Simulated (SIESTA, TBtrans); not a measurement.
# Transport through 5 atomic layers of ZnSe(001), Se-terminated, between Al(100) leads (relaxed at zero bias, lead layers held), first of a series, part 2 of 4

Aim: the trend of the conductance over a series that starts from 5 atomic layers of ZnSe(001), Se-terminated, between Al(100) leads (relaxed at zero bias, lead layers held). The current runs along the third cell vector; the first and last atoms are layers of the leads.

SIESTA 5.4.2 and TBtrans 5.4.2; PBE, numerical atomic orbitals (DZP), PseudoDojo norm-conserving files converted to PSML; Green functions with half-infinite leads (the session's first sound run).

So far. Step 2 (Relaxation with the leads held): The path lists 10 of the run's 11 geometries; the energy of the last one is missing from the table. From the first geometry to the last the energy changes by -1.75 eV. Step 3 (The electrode): SIESTA lists orbital radii in bohr. The longest on the lead's atoms, 7.97 bohr, is 4.22 Å, so two such orbitals overlap up to 8.43 Å; the nearest atoms of layers two apart are 10.30 Å apart.

## 4. Self-consistent junction, 0 V, 31 atoms, case layers 5

This step: PBE, numerical atomic orbitals (DZP), PseudoDojo norm-conserving files converted to PSML; periodic run of the junction (SIESTA 5.4.2).

System of this step: 5 atomic layers of ZnSe(001), Se-terminated, between Al(100) leads as built, then relaxed. The cell holds 31 atoms: 26 Al, 3 Se and 2 Zn. Its edges and angles: a = 4.040 Å, b = 4.040 Å, c = 32.916 Å, α = 90.0°, β = 90.0°, γ = 90.0°. Regions: left electrode layer, 8 atoms (8 Al); scattering region, 15 atoms (10 Al, 3 Se and 2 Zn); right electrode layer, 8 atoms (8 Al). The structure's axis is c.

The junction runs as a periodic cell, and its Hamiltonian is saved for the transmission.

Contents of DEV.fdf:

```
SystemLabel DEV
NumberOfAtoms 31
NumberOfSpecies 3
%block ChemicalSpeciesLabel
  1 13 Al
  2 34 Se
  3 30 Zn
%endblock ChemicalSpeciesLabel
LatticeConstant 1.0 Ang
%block LatticeVectors
  4.040000 0.000000 0.000000
  0.000000 4.040000 0.000000
  0.000000 0.000000 32.915757
%endblock LatticeVectors
AtomicCoordinatesFormat Ang
%block AtomicCoordinatesAndAtomicSpecies
  0.000000 0.000000 1.010000 1
  2.020000 2.020000 1.010000 1
  2.020000 0.000000 3.030000 1
  0.000000 2.020000 3.030000 1
  0.000000 0.000000 5.050000 1
  2.020000 2.020000 5.050000 1
  2.020000 0.000000 7.070000 1
  0.000000 2.020000 7.070000 1
  -0.000000 0.000000 8.916654 1
  2.020000 2.020000 8.992596 1
  2.020000 -0.000000 10.720803 1
  0.000000 2.020000 10.868727 1
  -0.000000 0.000000 12.701796 2
  2.020000 0.000000 14.111541 3
  2.020000 2.020000 15.452065 2
  -0.000000 2.020000 16.792757 3
  0.000000 0.000000 18.213162 2
  2.020000 -0.000000 20.055404 1
  -0.000000 2.020000 20.213878 1
  0.000000 0.000000 22.042966 1
  2.020000 2.020000 21.963444 1
  2.020000 -0.000000 23.953117 1
  -0.000000 2.020000 23.950142 1
  0.000000 0.000000 25.845757 1
  2.020000 2.020000 25.845757 1
  2.020000 0.000000 27.865757 1
  0.000000 2.020000 27.865757 1
  0.000000 0.000000 29.885757 1
  2.020000 2.020000 29.885757 1
  2.020000 0.000000 31.905757 1
  0.000000 2.020000 31.905757 1
%endblock AtomicCoordinatesAndAtomicSpecies
XC.Functional GGA
XC.Authors PBE
PAO.BasisSize DZP
PAO.EnergyShift 0.01 Ry
PAO.SplitNorm 0.15
Mesh.Cutoff 300 Ry
ElectronicTemperature 300 K
Spin non-polarized
MaxSCFIterations 200
SCF.MustConverge true
SCF.DM.Tolerance 0.0001
SCF.H.Tolerance 0.001 eV
SCF.Mixer.Method Pulay
SCF.Mixer.Weight 0.05
SCF.Mixer.History 10
WriteMullikenPop 1
%block kgrid.MonkhorstPack
  6 0 0 0.0
  0 6 0 0.0
  0 0 2 0.0
%endblock kgrid.MonkhorstPack
%block TS.Elecs
  Left
  Right
%endblock TS.Elecs
%block TS.Elec.Left
  HS ELEC.TSHS
  DM-init bulk
  chemical-potential Left
  semi-inf-direction -A3
  electrode-position 1
  bulk true
  Eta 0.0001 eV
  Out-of-core true
  tbt.Out-of-core false
%endblock TS.Elec.Left
%block TS.Elec.Right
  HS ELEC.TSHS
  DM-init bulk
  chemical-potential Right
  semi-inf-direction +A3
  electrode-position end -1
  bulk true
  Eta 0.0001 eV
  Out-of-core true
  tbt.Out-of-core false
%endblock TS.Elec.Right
%block TS.ChemPots
  Left
  Right
%endblock TS.ChemPots
%block TS.ChemPot.Left
  mu V/2
  contour.eq
    begin
      C-Left
      T-Left
    end
%endblock TS.ChemPot.Left
%block TS.Contour.C-Left
  part circle
  from -150.0 eV + V/2 to -10 kT + V/2
  points 40
  method g-legendre
%endblock TS.Contour.C-Left
%block TS.Contour.T-Left
  part tail
  from prev to inf
  points 10
  method g-fermi
%endblock TS.Contour.T-Left
%block TS.ChemPot.Right
  mu -V/2
  contour.eq
    begin
      C-Right
      T-Right
    end
%endblock TS.ChemPot.Right
%block TS.Contour.C-Right
  part circle
  from -150.0 eV - V/2 to -10 kT - V/2
  points 40
  method g-legendre
%endblock TS.Contour.C-Right
%block TS.Contour.T-Right
  part tail
  from prev to inf
  points 10
  method g-fermi
%endblock TS.Contour.T-Right
TS.Elecs.Neglect.Principal true
TS.Contours.Eq.Pole 2.5 eV
%block TS.Contours.nEq
  neq
%endblock TS.Contours.nEq
%block TS.Contour.nEq.neq
  part line
  from -|V|/2 - 5 kT to |V|/2 + 5 kT
  delta 0.02 eV
  method mid-rule
%endblock TS.Contour.nEq.neq
Diag.ParallelOverK true
SaveElectrostaticPotential true
DM.UseSaveDM true
SolutionMethod diagon
TS.HS.Save true
```

Run with:

```bash
$ OMP_NUM_THREADS=1 mpirun -n 8 siesta DEV.fdf > s0.scf0.out
```

Log:

```text
[set-up: chosen lines alone; mixer, timer, moment and ruler lines and repeats of a warning are left out throughout]
                           *  WELCOME TO SIESTA  *
reinit: Reading from file DEV.fdf
reinit: System Label: DEV
Semicore shell(s) with 10 electrons included in the valence for Se
Semicore shell(s) with  8 electrons included in the valence for Zn
# WARNING: This information might be incomplete!
siesta: System type = bulk
initatomlists: Number of atoms, orbitals, and projectors:     31   430   558
redata: Spin configuration                          = none
redata: Mesh Cutoff                                 =   300.0000 Ry
redata: Max. number of SCF Iter                     =      200
Total number of electrons:   166.000000
siesta: k-grid: Number of k-points = 46
Attempting to read DM from file... Failed...
InitMesh: MESH = 48 x 48 x 360 = 829440
InitMesh: Mesh cutoff (required, used) =   300.000   330.597 Ry
[...]
iscf     Eharris(eV)        E_KS(eV)     FreeEng(eV)     dDmax    Ef(eV) dHmax(eV)
   scf:    1     3485.753762   -14143.714067   -14143.737555  1.950026 -2.744458748.878288
   scf:    2   194501.798545    36581.128047    36581.111982 37.454405 -8.844122**********
   scf:    3   -42814.400104   -17387.058439   -17387.088321 36.332447 -3.723260506.535520
   scf:    4   -11448.053920   -20851.668227   -20851.690088  4.300397 -4.229977293.455331
   scf:    5   -23166.363401   -22202.271414   -22202.303653  0.210235 -4.005265172.981563
   scf:    6   -22126.840534   -22164.806817   -22164.839582  0.009140 -4.013149177.531800
   scf:    7   -20633.361907   -22490.520596   -22490.542570  1.089251 -3.633497131.429831
   scf:    8   -22519.989697   -22505.727745   -22505.752820  0.192100 -3.646442129.929902
   scf:    9   -23027.378722   -22833.149853   -22833.172797  0.569295 -3.784799 55.068837
   scf:   10   -22834.216001   -22833.692028   -22833.714944  0.005981 -3.788653 54.916240
   scf:   11   -22925.850013   -22893.652407   -22893.679877  0.147304 -3.849894 20.375316
   scf:   12   -22896.224995   -22895.154003   -22895.182475  0.063138 -3.932567 18.707870
   scf:   13   -22899.683759   -22903.191448   -22903.220435  0.060420 -3.960536  5.524948
   scf:   14   -22903.432915   -22903.318921   -22903.347933  0.004491 -3.958538  4.758265
   scf:   15   -22903.144765   -22903.553351   -22903.581798  0.056875 -3.939997  1.932937
   scf:   16   -22903.624448   -22903.648168   -22903.676904  0.017571 -3.949769  0.821721
   scf:   17   -22903.645766   -22903.650241   -22903.679007  0.003732 -3.953410  0.930103
   scf:   18   -22903.660491   -22903.657326   -22903.685987  0.008876 -3.957305  0.436189
   scf:   19   -22903.658038   -22903.658704   -22903.687326  0.003037 -3.960289  0.143681
   scf:   20   -22903.660136   -22903.659613   -22903.688197  0.003098 -3.966880  0.053946
   scf:   21   -22903.659895   -22903.659768   -22903.688326  0.001678 -3.970786  0.034497
   scf:   22   -22903.659823   -22903.659799   -22903.688354  0.000337 -3.971592  0.017147
   scf:   23   -22903.659878   -22903.659848   -22903.688392  0.000632 -3.972819  0.003220
   scf:   24   -22903.659849   -22903.659849   -22903.688393  0.000055 -3.972829  0.003133
   scf:   25   -22903.659851   -22903.659850   -22903.688395  0.000089 -3.972887  0.003132
   scf:   26   -22903.659851   -22903.659851   -22903.688397  0.000133 -3.973123  0.001169
   scf:   27   -22903.659851   -22903.659851   -22903.688398  0.000047 -3.973184  0.000816
SCF Convergence by DM+H criterion
max |DM_out - DM_in|         :     0.0000474470
max |H_out - H_in|      (eV) :     0.0008157931
SCF cycle converged after 27 iterations
[...]
siesta: E_KS(eV) =           -22903.6599
[...]
Max    0.520528    constrained
[...]
siesta: Final energy (eV):
siesta:  Band Struct. =   -4289.349968
siesta:       Kinetic =   12076.490521
siesta:       Hartree =   51318.644391
siesta:         Edftu =       0.000000
siesta:       Eso     =       0.000000
siesta:    Ext. field =       0.000000
siesta:         Exch. =   -3695.836071
siesta:         Corr. =    -278.621319
siesta:     Bulk bias =       0.000000
siesta:   Exch.-corr. =   -3974.457390
siesta:  Ion-electron = -115458.193013
siesta:       Ion-ion =   33133.855640
siesta:       Ekinion =       0.000000
siesta: D3 dispersion =       0.000000
siesta:         Total =  -22903.659851
siesta:         Fermi =      -3.973184
siesta: Atomic forces (eV/Ang):
siesta:      1   -0.000000    0.000000   -0.015337
siesta:      2   -0.000000    0.000000    0.020541
siesta:      3   -0.000000    0.000000   -0.002178
siesta:      4   -0.000000    0.000000   -0.008633
siesta:      5   -0.000000    0.000000   -0.147678
siesta:      6    0.000000   -0.000000   -0.012643
siesta:      7    0.000000    0.000000   -0.485494
siesta:      8    0.000000   -0.000000   -0.515595
siesta:      9   -0.000000    0.000000    0.024747
siesta:     10    0.000000   -0.000000    0.016668
siesta:     11   -0.000000   -0.000000   -0.117647
siesta:     12    0.000000    0.000000   -0.074875
siesta:     13    0.000000    0.000000    0.452455
siesta:     14   -0.000000    0.000000    0.078215
siesta:     15    0.000000    0.000000    0.005426
siesta:     16    0.000000    0.000000   -0.012108
siesta:     17   -0.000000    0.000000   -0.386657
siesta:     18   -0.000000    0.000000    0.174908
siesta:     19   -0.000000   -0.000000    0.223922
siesta:     20    0.000000    0.000000    0.035326
siesta:     21   -0.000000    0.000000    0.050916
siesta:     22    0.000000    0.000000   -0.170886
siesta:     23    0.000000   -0.000000   -0.147340
siesta:     24    0.000000    0.000000    0.520528
siesta:     25   -0.000000   -0.000000    0.388981
siesta:     26   -0.000000    0.000000    0.042566
siesta:     27    0.000000   -0.000000    0.032073
siesta:     28   -0.000000   -0.000000    0.040964
siesta:     29    0.000000    0.000000    0.009653
siesta:     30   -0.000000   -0.000000    0.008162
siesta:     31    0.000000    0.000000   -0.023904
siesta: ----------------------------------------
siesta:    Tot   -0.000000    0.000000    0.005076
[...]
WARNING: BASIS_ENTHALPY and BASIS_HARRIS_ENTHALPY files are deprecated. They will be removed in future releases.
[...]
Mulliken Atomic Populations:
Atom #   charge [q] valence [e]  Species
     1    -0.002551    3.002551  Al
     2    -0.004726    3.004726  Al
     3    -0.003229    3.003229  Al
     4    -0.003026    3.003026  Al
     5    -0.006956    3.006956  Al
     6    -0.014065    3.014065  Al
     7     0.044719    2.955281  Al
     8     0.036977    2.963023  Al
     9     0.034801    2.965199  Al
    10     0.156848    2.843152  Al
    11    -0.208159    3.208159  Al
    12    -0.178499    3.178499  Al
    13    -0.113066   16.113066  Se
    14     0.508158   19.491842  Zn
    15    -0.502242   16.502242  Se
    16     0.509853   19.490147  Zn
    17    -0.107790   16.107790  Se
    18    -0.184858    3.184858  Al
    19    -0.207796    3.207796  Al
    20     0.012022    2.987978  Al
    21     0.146509    2.853491  Al
    22     0.037198    2.962802  Al
    23     0.052676    2.947324  Al
    24     0.021857    2.978143  Al
    25     0.015053    2.984947  Al
    26    -0.012955    3.012955  Al
    27    -0.014708    3.014708  Al
    28    -0.004072    3.004072  Al
    29    -0.006043    3.006043  Al
    30    -0.000971    3.000971  Al
    31    -0.000958    3.000958  Al
--------------------
 Total    -0.000000
[...]
Job completed
Job completed
```

It took 4.1 min on 8 MPI ranks of Arm Neoverse N1, shared host; peak memory 2.9 GiB.

This step gave:

| Item | Value |
| --- | --- |
| free energy | -22903.6884 eV |
| Fermi energy | -3.973 eV |
| orbitals | 430 |
| lead step | -0.08813 eV |

This run is periodic; the leads' self-energies come in only at the next step. Counted from each run's Fermi level, the end layer's on-site energies lie 0.088 eV from those of the bulk electrode, a step that scatters a little. The largest force on an atom between the electrode layers is 0.45 eV/Å.

## 5. T(E) at 0 V, 31 atoms, case layers 5

This step: PBE, numerical atomic orbitals (DZP), PseudoDojo norm-conserving files converted to PSML; Hamiltonian of the periodic cell between leads' self-energies (TBtrans 5.4.2).

With the Hamiltonian fixed, the transmission follows on an energy grid along the real axis; no further self-consistency is needed.

Contents of TBT.fdf:

```
TS.Voltage 0 eV
TBT.HS DEV.TSHS
%block TBT.k
  12 0 0 0.0
  0 12 0 0.0
  0 0 1 0.0
%endblock TBT.k
%block TBT.Contour.line
  from -1.02 eV to 1.02 eV
  delta 0.04 eV
  method mid-rule
%endblock TBT.Contour.line
TBT.T.Bulk true
TBT.DOS.Gf true
TBT.T.Eig 0
TBT.Elecs.Eta 0.0001 eV
%include DEV.fdf
```

Run with:

```bash
$ OMP_NUM_THREADS=1 mpirun -n 8 tbtrans TBT.fdf > s0.tbt0.out
```

Log:

```text
[set-up: chosen lines alone; mixer, timer, moment and ruler lines and repeats of a warning are left out throughout]
                           *  WELCOME TO TBtrans  *
reinit: Reading from file TBT.fdf
reinit: System Label: DEV
tbt: Number of transport k-points = 74
tbt: Electronic temperature (reference)             =  300.0000 K
tbt: No applied bias
tbt:           >> Electrodes <<
tbt: >> Left
tbt:   Chemical shift                               =    0.000000 eV
tbt:   Electronic temperature                       =  300.000000 K
tbt:   Electrode self-energy imaginary Eta          =  0.1000E-03 eV
tbt: >> Right
tbt:   Chemical shift                               =    0.000000 eV
tbt:   Electronic temperature                       =  300.000000 K
tbt:   Electrode self-energy imaginary Eta          =  0.1000E-03 eV
ts:              >> TBtrans contour <<
 Left principal cell is perfect!
 Right principal cell is perfect!
Region (15): [A]-device
  [ 9 -- 23 ]
  [ 1 -- 8 ]
  [ 9 -- 14 ]
  [ 24 -- 31 ]
  [ 17 -- 23 ]
Region (3): [TRI] device region
tbt: [memory] sum of electrode and sparse: 21.816 MB
tbt: Estimated file size of DEV.TBT.nc: 6.242 MB
[...]
Currents (ensure entire Fermi function window):
Left -> Right, V [V] / I [A]:  0.00000     V /  0.00000     A
Left -> Right, V [V] / P [W]:  0.00000     V /  0.00000     W
```

Run time: 2 min. Hardware: 8 MPI ranks; peak memory 0.49 GiB.

This step gave:

| Item | Value |
| --- | --- |
| transmission at the Fermi level | 0.1880 |
| open channels of the lead | 3.173 |
| conductance | 0.1782 G₀ |
| conductance per area | 8.46e13 S/m² |

One spin. The transmission by energy, zero at the Fermi level:

| energy (eV) | transmission |
| --- | --- |
| -1.000 | 0.116 |
| -0.960 | 0.124 |
| -0.880 | 0.113 |
| -0.840 | 0.115 |
| -0.800 | 0.0932 |
| -0.720 | 0.104 |
| -0.680 | 0.109 |
| -0.640 | 0.140 |
| -0.560 | 0.129 |
| -0.520 | 0.137 |
| -0.440 | 0.139 |
| -0.400 | 0.155 |
| -0.360 | 0.147 |
| -0.280 | 0.150 |
| -0.240 | 0.142 |
| -0.200 | 0.141 |
| -0.120 | 0.181 |
| -0.080 | 0.217 |
| -0.040 | 0.211 |
| 0.000 | 0.188 |
| 0.040 | 0.140 |
| 0.080 | 0.130 |
| 0.120 | 0.143 |
| 0.200 | 0.120 |
| 0.240 | 0.139 |
| 0.280 | 0.182 |
| 0.320 | 0.187 |
| 0.360 | 0.186 |
| 0.400 | 0.180 |
| 0.440 | 0.181 |
| 0.520 | 0.141 |
| 0.560 | 0.153 |
| 0.640 | 0.210 |
| 0.680 | 0.194 |
| 0.720 | 0.202 |
| 0.800 | 0.243 |
| 0.840 | 0.211 |
| 0.880 | 0.223 |
| 0.960 | 0.235 |
| 1.000 | 0.251 |

At the mean Fermi level; k in fractions of b1, b2. Transmission by k, the first 40 of 74 rows:

| k1 | k2 | weight | t |
| --- | --- | --- | --- |
| -0.4167 | 0 | 0.01389 | 0.4208 |
| -0.3333 | 0 | 0.01389 | 0.2419 |
| -0.25 | 0 | 0.01389 | 0.2057 |
| -0.1667 | 0 | 0.01389 | 0.2841 |
| -0.08333 | 0 | 0.01389 | 0.2856 |
| 0 | 0 | 0.006944 | 0.2822 |
| 0.5 | 0 | 0.006944 | 6.20e-5 |
| -0.4167 | 0.08333 | 0.01389 | 0.3701 |
| -0.3333 | 0.08333 | 0.01389 | 0.1625 |
| -0.25 | 0.08333 | 0.01389 | 0.06004 |
| -0.1667 | 0.08333 | 0.01389 | 0.7547 |
| -0.08333 | 0.08333 | 0.01389 | 0.2901 |
| 0 | 0.08333 | 0.01389 | 0.2498 |
| 0.08333 | 0.08333 | 0.01389 | 0.2901 |
| 0.1667 | 0.08333 | 0.01389 | 0.7547 |
| 0.25 | 0.08333 | 0.01389 | 0.06004 |
| 0.3333 | 0.08333 | 0.01389 | 0.1625 |
| 0.4167 | 0.08333 | 0.01389 | 0.3701 |
| 0.5 | 0.08333 | 0.01389 | 4.10e-4 |
| -0.4167 | 0.1667 | 0.01389 | 0.1191 |
| -0.3333 | 0.1667 | 0.01389 | 0.1103 |
| -0.25 | 0.1667 | 0.01389 | 0.08169 |
| -0.1667 | 0.1667 | 0.01389 | 0.06889 |
| -0.08333 | 0.1667 | 0.01389 | 0.7827 |
| 0 | 0.1667 | 0.01389 | 0.2626 |
| 0.08333 | 0.1667 | 0.01389 | 0.7827 |
| 0.1667 | 0.1667 | 0.01389 | 0.06889 |
| 0.25 | 0.1667 | 0.01389 | 0.08169 |
| 0.3333 | 0.1667 | 0.01389 | 0.1103 |
| 0.4167 | 0.1667 | 0.01389 | 0.1191 |
| 0.5 | 0.1667 | 0.01389 | 0.00899 |
| -0.4167 | 0.25 | 0.01389 | 0.05089 |
| -0.3333 | 0.25 | 0.01389 | 0.4358 |
| -0.25 | 0.25 | 0.01389 | 0.06425 |
| -0.1667 | 0.25 | 0.01389 | 0.07912 |
| -0.08333 | 0.25 | 0.01389 | 0.1113 |
| 0 | 0.25 | 0.01389 | 0.2156 |
| 0.08333 | 0.25 | 0.01389 | 0.1113 |
| 0.1667 | 0.25 | 0.01389 | 0.07912 |
| 0.25 | 0.25 | 0.01389 | 0.06425 |

Mulliken DOS an atom, one spin over height of the atomic layer and energy from the Fermi level.

Ten even steps from '0' (0.038 states/eV) to '9' (0.318 states/eV), each cell a mean:
```
5942113764
7931013765
7931013998
4731013765
4731013864
3721012653
4731013754
3631012653
3631013654
4832112643
3620003654
6942113764
6841014776
5620002665
3520002554
4520002543
3520002554
3520002544
3520002555
5620002554
3520002543
3420002443
```
Columns: height of the atomic layer (Å) from 8.95 to 24.0 (not evenly spaced); rows upwards: energy from the Fermi level (eV) from -1 to 1.

One spin. Open channels of the lead against energy, zero at the Fermi level:

energy (eV), open channels of the lead and a bar from the least value:
```
   -1.000       3.09 ####
   -0.960       3.14 ######
   -0.880       3.14 ######
   -0.840       3.09 ####
   -0.800       3.09 ####
   -0.720       3.03 #
   -0.680       3.03 #
   -0.640       3.03 #
   -0.560       3.01 
   -0.520       3.01 
   -0.440       3.01 
   -0.400       3.06 ###
   -0.360       3.12 #####
   -0.280       3.14 ######
   -0.240       3.20 #########
   -0.200       3.26 ###########
   -0.120       3.26 ###########
   -0.080       3.31 ##############
   -0.040       3.31 ##############
    0.000       3.17 ########
    0.040       3.23 ##########
    0.080       3.23 ##########
    0.120       3.17 ########
    0.200       3.13 ######
    0.240       3.13 ######
    0.280       3.19 ########
    0.360       3.35 ################
    0.400       3.35 ################
    0.440       3.30 #############
    0.520       3.55 #########################
    0.560       3.55 #########################
    0.640       3.60 ###########################
    0.680       3.60 ###########################
    0.720       3.66 ##############################
    0.800       3.60 ###########################
    0.840       3.49 ######################
    0.880       3.55 #########################
    0.960       3.60 ###########################
    1.000       3.66 ##############################
```

One spin; device region. Table of density of states, device by energy, zero at the Fermi level; read off at these points:

energy (eV), density of states, device (states/eV) and a bar from the least value:
```
   -1.000       1.93 #
   -0.960       1.88 
   -0.880       1.97 #
   -0.840       2.14 ####
   -0.800       2.22 #####
   -0.720       2.31 ######
   -0.680       2.04 ##
   -0.640       2.04 ##
   -0.560       2.00 ##
   -0.520       2.04 ##
   -0.440       2.16 ####
   -0.400       2.05 ###
   -0.360       1.98 ##
   -0.280       2.21 #####
   -0.240       2.47 #########
   -0.200       2.54 ##########
   -0.120       2.97 ################
   -0.080       3.89 ##############################
   -0.040       2.42 ########
    0.000       2.33 #######
    0.040       2.09 ###
    0.080       2.35 #######
    0.120       2.91 ###############
    0.200       2.32 #######
    0.240       2.44 ########
    0.280       2.26 ######
    0.360       2.28 ######
    0.400       2.24 #####
    0.440       2.73 #############
    0.520       2.31 ######
    0.560       2.36 #######
    0.640       3.04 #################
    0.680       2.48 #########
    0.720       2.59 ###########
    0.800       3.47 ########################
    0.840       3.32 ######################
    0.880       2.85 ###############
    0.960       2.61 ###########
    1.000       2.96 ################
```

The conductance is 0.178 G0. By hand: With G0 = 2e²/h = 77.48 µS, G = 0.178 × 77.48 µS = 13.8 µS, a resistance of 72.4 kΩ a cell. Per area that is a resistance of 0.0118 Ω µm², or 11.2 fΩ m² once the contact resistance of the lead's 3.234 channels (thermal mean) is taken off.

(Part 2 of 4 ends here.)

[Logs are printed without paths, hosts, clocks, repeated set-up lines and the standing remarks that a program may print on its own settings, such as how far it seeks lower states.]

[Hosts, paths, dates, database ids (printed as entryN), source tags and the programs' standing remarks are cut or masked in the printed files.]

[The hand estimate by Mott's formula is printed only where it lies within 25 % of the full integral.]
